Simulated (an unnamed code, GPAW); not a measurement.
# Ti chain with an Ag atom bridging one bond: current against bias, fitted and tested on a withheld row

System: Ti chain with an Ag atom bridging one bond, 16 Ti and 1 Ag in the cell. Cell as run: a = 9.000, b = 9.000, c = 37.000 Å, angles 90.0, 90.0, 90.0°, 17 atoms.

Method: unnamed-code plane waves; relaxation of the junction with the lead ends held; PAW set soft_1; GPAW LCAO, PAW setups; Landauer transmission from Green's functions with principal layers (ASE), zero bias (GPAW 26.7.0). Settings shared by all rows: DZP basis, PBE, grid spacing 0.2 Å, smearing width 0.1 eV, energies (-2, 2, 0.025) eV, broadening 0.0001 eV, 1×1×2 SCF mesh, 10 k-points along the leads, period 11.5 Å, temperature 300 K. The run had no spin polarisation, so a magnetic state, which chains and small molecules with open shells often have, wasn't tested. The currents use the zero-bias T(E) throughout, which holds only while the bias is small against the distance to the nearest feature. Within about eight thermal energies of the Fermi level ln T(E) bends sharply from one computed energy to the next, or the lead's channel count changes, so the thermal averages, above all the thermopower, rest on an interpolation that may be rough.

Current through one cell, from the zero-bias transmission. not self-consistent under bias; the bias window is split evenly.

The table, with one value held back:

| bias (V) | current (μA) |
| --- | --- |
| 0.1 | 4.7 |
| 0.2 | 9.5 |
| 0.5 | 25.4 |
| 1 | ? |
| 1.5 | 85.2 |
| 2 | 116.2 |

**Question.** What current should the row at bias = 1 V hold? Fit a suitable law to the other rows.

**Law.** With a transmission fixed at zero bias and a window split evenly, the current is odd in the bias: the first term is the conductance and the next ones follow the change of the transmission across the window. In symbols, I = c1 V + c3 V³ + c5 V⁵, with current in μA.

**Fit.** Least squares on 5 rows gives c1 = 49.165, c3 = 4.8955 and c5 = -0.66555.

| bias (V) | computed | fit | computed − fit |
| --- | --- | --- | --- |
| 0.1 | 4.7 | 4.92 | -0.22 |
| 0.2 | 9.5 | 9.87 | -0.37 |
| 0.5 | 25.4 | 25.17 | 0.23 |
| 1.5 | 85.2 | 85.22 | -0.02 |
| 2 | 116.2 | 116.20 | 0.00 |

In this fit the linear term is a conductance of 0.635 G₀ (G₀ = 77.48 μS).

**Prediction.** At bias = 1 V the law predicts 53.39 μA. The computed value is 55.0 μA, 1.61 above the prediction (3.0 % of it). The row lies between fitted rows, so this is an interpolation. The miss is 7.3 times the rms residual of the fit, 0.22.

Cost of the run (GPAW, transmission, PBE, LCAO, Ti16Ag, 17 atoms, k-mesh 1×1×2, basis dzp, transverse mesh 1×1): 6.1 min of wall time on 1 thread of Arm Neoverse V1, shared host.

[Hosts, paths, dates, database ids (printed as entryN), source tags and the programs' standing remarks are cut or masked in the printed files.]
